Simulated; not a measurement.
# Gate voltage at the highest density: black arsenene monolayer

A layer charged from two gates alike needs a voltage that grows with the carrier density; the slope is e over the total capacitance.

**Method.** Plane waves with PAW datasets (the program's set soft_2), PBE-D3(BJ); isolated slab, charged sheets 5 Å from the outer atoms behind model barriers, atoms held, Fermi-Dirac smearing of 0.02585 eV. The voltage is that of the gates (their mean) against the layer's Fermi level, from the uncharged case, which has a gap of 0.43 eV.

```tsv
run	added electrons (10¹³ per cm²)	gate voltage (V)
run 1	1.00	0.56
run 2	3.00	1.23
run 3	6.00	2.21
run 4	10.00	?
```

**Question.** What value belongs in the row marked “?”, and how far can the other rows tell?

A least-squares line through the 3 rows shown has slope 0.3297 and intercept 0.2343; no row lies more than 0.01 V off it. The capacitance is 1.602/0.3297 = 4.86 µF/cm², against 3.54 µF/cm² for plates 5 Å apart in vacuum on both sides; it is the larger, as where the added charge has its centre outside the outer atoms (not examined here). The intercept is mostly the shift of the Fermi level from inside the gap to the band edge. At 10.00 it gives 0.3297 × 10.00 + 0.2343 = 3.53 V, beyond the rows fitted. Rounding and scatter of the rows alone allow about ±0.018 V there.

The run itself gives 3.47 V: a miss of −0.06 V, or 1.7 % of the value. The capacitance rises a little towards the highest density.

Caveats: The gates are model sheets, not atoms, and low densities sample few k-points.

Measured cost of this study's runs, whether or not they are used above (PBE-D3(BJ), As, 4 atoms, cutoff 420 eV), all on 4 threads of Arm Neoverse V2, shared host:

| run | charge | k-mesh | wall time |
| --- | --- | --- | --- |
| cell relaxation | 0 | 8×8×1 | 52 s |
| SCF, bands and DOS | 0 | 30×38×1 | 3.9 min |
| SCF and bands | -0.016684 | 30×38×1 | 4.1 min |
| SCF and bands | -0.050052 | 30×38×1 | 4 min |
| SCF and bands | -0.100106 | 30×38×1 | 3.9 min |
| SCF and bands | -0.166842 | 30×38×1 | 3.9 min |
| SCF and bands | +0.016684 | 30×38×1 | 3.9 min |
| SCF and bands | +0.050052 | 30×38×1 | 3.7 min |
| SCF, bands and DOS | +0.100106 | 30×38×1 | 3.7 min |
| SCF, bands and DOS | +0.166842 | 30×38×1 | 3.7 min |

[Logs are printed without paths, hosts, clocks, repeated set-up lines and the standing remarks that a program may print on its own settings, such as how far it seeks lower states.]
